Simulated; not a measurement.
# Effective band structure of Nb5W (W on 17 % of the Nb sites, one arrangement), part 3 of 3

Aim: the bands of Nb5W (W on 17 % of the Nb sites, one arrangement) unfolded onto the small cell's zone, to see what the second element does to them. Spin–orbit coupling is left out of the bands unless a step names it.

DFT, PBE, plane-wave PAW, default files, scalar-relativistic (the session's first sound run).

So far. Step 3 (Unfolding onto the small cell): The largest force component on a free atom is 0.031 eV/Å, a little over the usual target of 0.03 eV/Å. At the Fermi level the DOS is 19.15 states/eV a cell, and on the broadened curves Nb 4d holds 72 % of the total there.

The structure was built from a prototype and need not be the compound's stable phase.

**4. With r²SCAN**

This step: DFT, r2SCAN, plane-wave PAW, default files, scalar-relativistic.

The run is repeated with r²SCAN on the same cell, to see how much the levels hang on the functional.

File input.yaml:

```yaml
crystal:
  lattice:
    - [-4.20875, 0.0, 4.20875]
    - [-4.20875, 0.0, -4.20875]
    - [-2.104375, -6.313125, 0.0]
  atoms:
    - { symbol: W, position: [0.3333333333, 0.8333333333, 0.6666666667] }
    - { symbol: Nb, position: [0.1643933184, 0.6643933184, 0.3426020975] }
    - { symbol: Nb, position: [0.0022733482, 0.5022733482, -0.0092687642] }
    - { symbol: Nb, position: [0.3333333333, 0.3333333333, 0.6666666667] }
    - { symbol: Nb, position: [0.166123597, 0.166123597, 0.3357181135] }
    - { symbol: Nb, position: [0.0005430697, 0.0005430697, -0.0023847802] }
    - { symbol: Nb, position: [0.8333333333, 0.8333333333, 0.6666666667] }
    - { symbol: Nb, position: [0.666123597, 0.666123597, 0.3357181135] }
    - { symbol: Nb, position: [0.5005430697, 0.5005430697, -0.0023847802] }
    - { symbol: W, position: [0.8333333333, 0.3333333333, 0.6666666667] }
    - { symbol: Nb, position: [0.6643933184, 0.1643933184, 0.3426020975] }
    - { symbol: Nb, position: [0.5022733482, 0.0022733482, -0.0092687642] }
kpoints:
  mp_grid: { grid: [6, 6, 6] }
scf:
  occupations: { method: fermi_dirac, width: 0.05 }
  n_extra_bands: 14
hamiltonian:
  xc: r2scan
  pseudopotentials: { kind: paw }
output:
  forces: true
  stress: true
  eigenstates:
    kpoints:
      - [0.0, 0.0, 0.0]
      - [0.0, 0.0, -0.15]
      - [0.0, 0.0, -0.3]
      - [0.0, 0.0, -0.45]
      - [0.0, 0.0, 0.4]
      - [0.0, 0.0, 0.25]
      # [... 33 more points ...]
      - [-0.25, -0.25, 0.375]
      - [-0.125, -0.125, 0.4375]
    e_range: [-9.0, 4.0]
    unfold: { supercell_matrix: [[2, 0, -2], [0, -2, 0], [-1, 1, -2]] }
```

Run with:

```sh
dft run input.yaml --threads 8 --pin off --max-ram 12288MiB --backend cpu --events-out ev --progress --plain --runs-dir out
```

Numbers of over 12 decimals in the logs are rounded to 6 here.

The program printed:

```text
[...]
Crystal: 12 atoms, lattice volume = 223.656 Å³
Basis set: ecut = 500 eV, 5659 PW (Γ), exchange–correlation on 180×180×200 points (64 copies of the dense FFT grid, shifted against one another)
Bands: 93, of which v1, the nominal top of the filled ones, is band 79 counted from 1 (78 counted from 0)
Symmetry: 8 space group operations
[...]
k-points: 68 of 216
[...]
SCF iter   1: F=—  HF=-66426.184307 eV  |F-HF|=—  |Δ(HF+E_count)|=         —  Δρ=1.27e-2  dr2=7.30e-1  dr2_τ=2.33e-1  ethr=1.77e-3  ⟨swp⟩=6.5  Hψ=24914  notcnv=0  defer=28
[...]
SCF iter   8: F=-66426.153150 eV  HF=-66426.153150 eV  |F-HF|=8.63e-9  |Δ(HF+E_count)|=   8.83e-8  Δρ=4.27e-6  dr2=3.01e-8  dr2_τ=1.38e-9  ethr=6.33e-11  ⟨swp⟩=7.3  Hψ=21594  notcnv=0
SCF 1 converged in 8 iterations: F = -66426.153150 eV  dr2 = 3.01e-8
[...]
SCF converged after 8 iterations
Free energy (F): -66426.153150 eV
[...]
Internal energy: -66426.013728 eV  (E = F + TS)
E sigma→0 (E₀):  -66426.083439 eV
Entropy (-TS):   -0.139422 eV (-11.618 meV/atom)
Fermi energy:    17.576711 eV
[...]
--- Forces (eV/Å), atoms counted from 1 ---
  atom   1  W     -0.00000000     0.00000000     0.00000000
  atom   2  Nb     0.00122445    -0.05567864     0.00000000
  atom   3  Nb    -0.00122445     0.05567864    -0.00000000
  atom   4  Nb    -0.00000000     0.00000000     0.00000000
  atom   5  Nb     0.00172240     0.04470307     0.00000000
  atom   6  Nb    -0.00172240    -0.04470307     0.00000000
  atom   7  Nb    -0.00000000     0.00000000     0.00000000
  atom   8  Nb     0.00172240     0.04470307     0.00000000
  atom   9  Nb    -0.00172240    -0.04470307     0.00000000
  atom  10  W     -0.00000000     0.00000000     0.00000000
  atom  11  Nb     0.00122445    -0.05567864     0.00000000
  atom  12  Nb    -0.00122445     0.05567864    -0.00000000
  max |Σ_I F_I| component: 6.94e-18 eV/Å
--- Stress (GPa, compression-positive) ---
       -3.446283       0.066679      -0.000000
        0.066679      -4.908342       0.000000
       -0.000000       0.000000      -2.895370
  P = ⅓ Tr σ = -3.7500 GPa (-37.500 kbar)
--- Band table (eV; the first three rows and the last of 68) ---
  k-point 0: bands = [... 75 lower, 17.5035, 17.5192, 17.5768, 17.5775, 17.6094, 17.6997, 17.9447, 17.9740, ... 10 higher]
  k-point 1: bands = [... 75 lower, 17.4408, 17.6256, 17.6551, 17.6708, 17.6727, 17.7731, 17.7763, 17.9232, ... 10 higher]
  k-point 2: bands = [... 75 lower, 17.4088, 17.6238, 17.6562, 17.7734, 17.7749, 17.9249, 17.9423, 17.9432, ... 10 higher]
  k-point 67: bands = [... 75 lower, 16.3742, 16.4241, 16.5185, 16.8205, 17.0471, 17.0540, 17.1121, 17.4916, ... 10 higher]
```

It took 24 s on 8 threads of AMD EPYC 7B13 (Zen 3), shared host; peak memory 2.7 GiB; 3.1 min of CPU time.

Numbers from this step:

```
free energy             : -66426.1532 eV
energy at zero smearing : -66426.0834 eV
smearing term TS        : 0.1394 eV
Fermi energy            : 17.58 eV
pressure                : -3.750 GPa
```

A(k,E), total over k along the path and E. Zero: Fermi level.

Ten even steps from '_' (0.00 eV⁻¹) to '@' (2.84 eV⁻¹), each cell a mean:
```
____++++....______::____::====______________::......____..__
....++--::________....____..----......--::::----::______..__
**##--::::________..--______--**##**######**----==__________
@@**..______________....__::::::##@@**::::####++::..__::____
..--..________________::..--..--::..::----::::--::::__..____
____--________________::==::--::______::::____..::--==..____
____..::______________::++--::__________________::::++::____
______::____________..==::..____________________..==::..____
______..::________::----==________________________++::--____
________....____..--::::....____________________::::----::__
________..----::==--==____::__________________..::____::----
________----------::______....____________....::..______----
______::::::====::__________..__________..::::..________..==
______..____....____________..__________........__________..
____....____________________::________..::__________________
______________________________::______::____________________
____::________________________::____....____________________
..--__________________________..::..::______________________
--..____________________________::--..______________________
____________________________________________________________
____________________________________________________________
____________________________________________________________
```
Columns: k along the path (Å⁻¹) from 0 to 6.70 (not evenly spaced); rows upwards: E (eV) from -8.7 to 1.43.

Peaks of A(k,E) at the labelled points: for each region the eleven nearest the zero at most, each over 6 % of that point's highest, and the highest may be left out; weight and spread sum the levels within three half widths or 0.3 eV, so near peaks share levels. Peaks of the spectral function:

```csv
point,weight on,E (eV),A (1/eV),weight near the peak,rms spread of levels (eV)
Γ,total,-7.1,1.541,0.965,0
Γ,total,0,4.393,2.946,0.09
X,total,-4.36,1.671,0.971,0.001
X,total,-3.68,1.69,0.987,0.016
U,total,-3.36,1.629,0.977,0.031
U,total,-2.56,1.648,0.976,0.03
U,total,-0.92,0.117,0.031,0.175
U,total,0.38,1.266,0.987,0.104
K,total,-3.38,1.628,0.98,0.054
K,total,-2.48,1.425,1.007,0.121
K,total,0.36,1.541,0.975,0.058
L,total,-4.7,0.701,0.865,0.27
L,total,-4.16,0.893,0.989,0.351
L,total,-0.08,2.572,1.969,0.147
L,total,1.08,1.425,0.99,0.086
W,total,-2.9,1.619,0.983,0.017
W,total,-1.34,2.546,1.952,0.153
```

Levels are drawn here with a half width of 0.2 eV, so heights of A(k,E) don't compare between steps with other widths.

**5. What came out**

```yaml
least_gap_of_the_main_run_on_its_meshes_and_path: under 0.05 eV or none
weight_of_the_stored_levels_near_the_edges_6_ev_each_way_at_most_held_by_levels_of_under_half_a_state: 25 %, in 5.6 levels a point
strongest_listed_peak_within_13_ev_of_the_zero_at_1486p7_ev: 0.5 eV binding, mostly Nb 4d
strongest_listed_peak_within_13_ev_of_the_zero_at_21p2_ev: 0.5 eV binding, mostly Nb 4d
w_5d_centre_of_the_filled_part: -1.96 eV (4.8 states an atom)
```

What this shows: In Nb5W (W on 17 % of the Nb sites, one arrangement), 55 % of the unfolded weight of the stored levels near the edges (6 eV each way at most) lies in levels of weight 0.8 or more, which follow one band of the small cell, and 25 % in levels under 0.5; close or degenerate levels can share a band's weight without a visible splitting, and the cell has no clear gap on its mesh. At 21.2 eV the valence spectrum has its highest listed peaks within 10.8 eV at 0.5 eV (Nb 4d), 1.1 eV (Nb 4d), 1.9 eV (Nb 4d) and 2.8 eV (Nb 4d). At 1486.7 eV the valence spectrum has its highest listed peaks within 13 eV at 0.5 eV (Nb 4d), 1.0 eV (Nb 4d), 1.9 eV (Nb 4d) and 2.8 eV (Nb 4d). The shell named is the one with most of the intensity, cross sections included, not always the one with most states there. In the main run, from 1486.7 eV towards hard X-rays the Nb 5s share grows by 9 points, as its cross section falls more slowly with photon energy than those of the shells it gains on. Spin–orbit coupling is left out, which matters for the heavy atoms here. Point labels of the unfolded spectra are those of the small cell's ideal zone; band tables of other cells use their own zones, and a strained cell shifts the points a little. One cell of 12 atoms and one direction of each star were sampled; over many such cells the split levels would merge into broadened bands.

[Logs are printed without paths, hosts, clocks, repeated set-up lines and the standing remarks that a program may print on its own settings, such as how far it seeks lower states.]

[Hosts, paths, dates, database ids (printed as entryN), source tags and the programs' standing remarks are cut or masked in the printed files.]

[Maps of the electrostatic potential energy from the program leave out the sawtooth potential of an applied field or a dipole correction, so their vacuum need not be flat; work functions include it.]
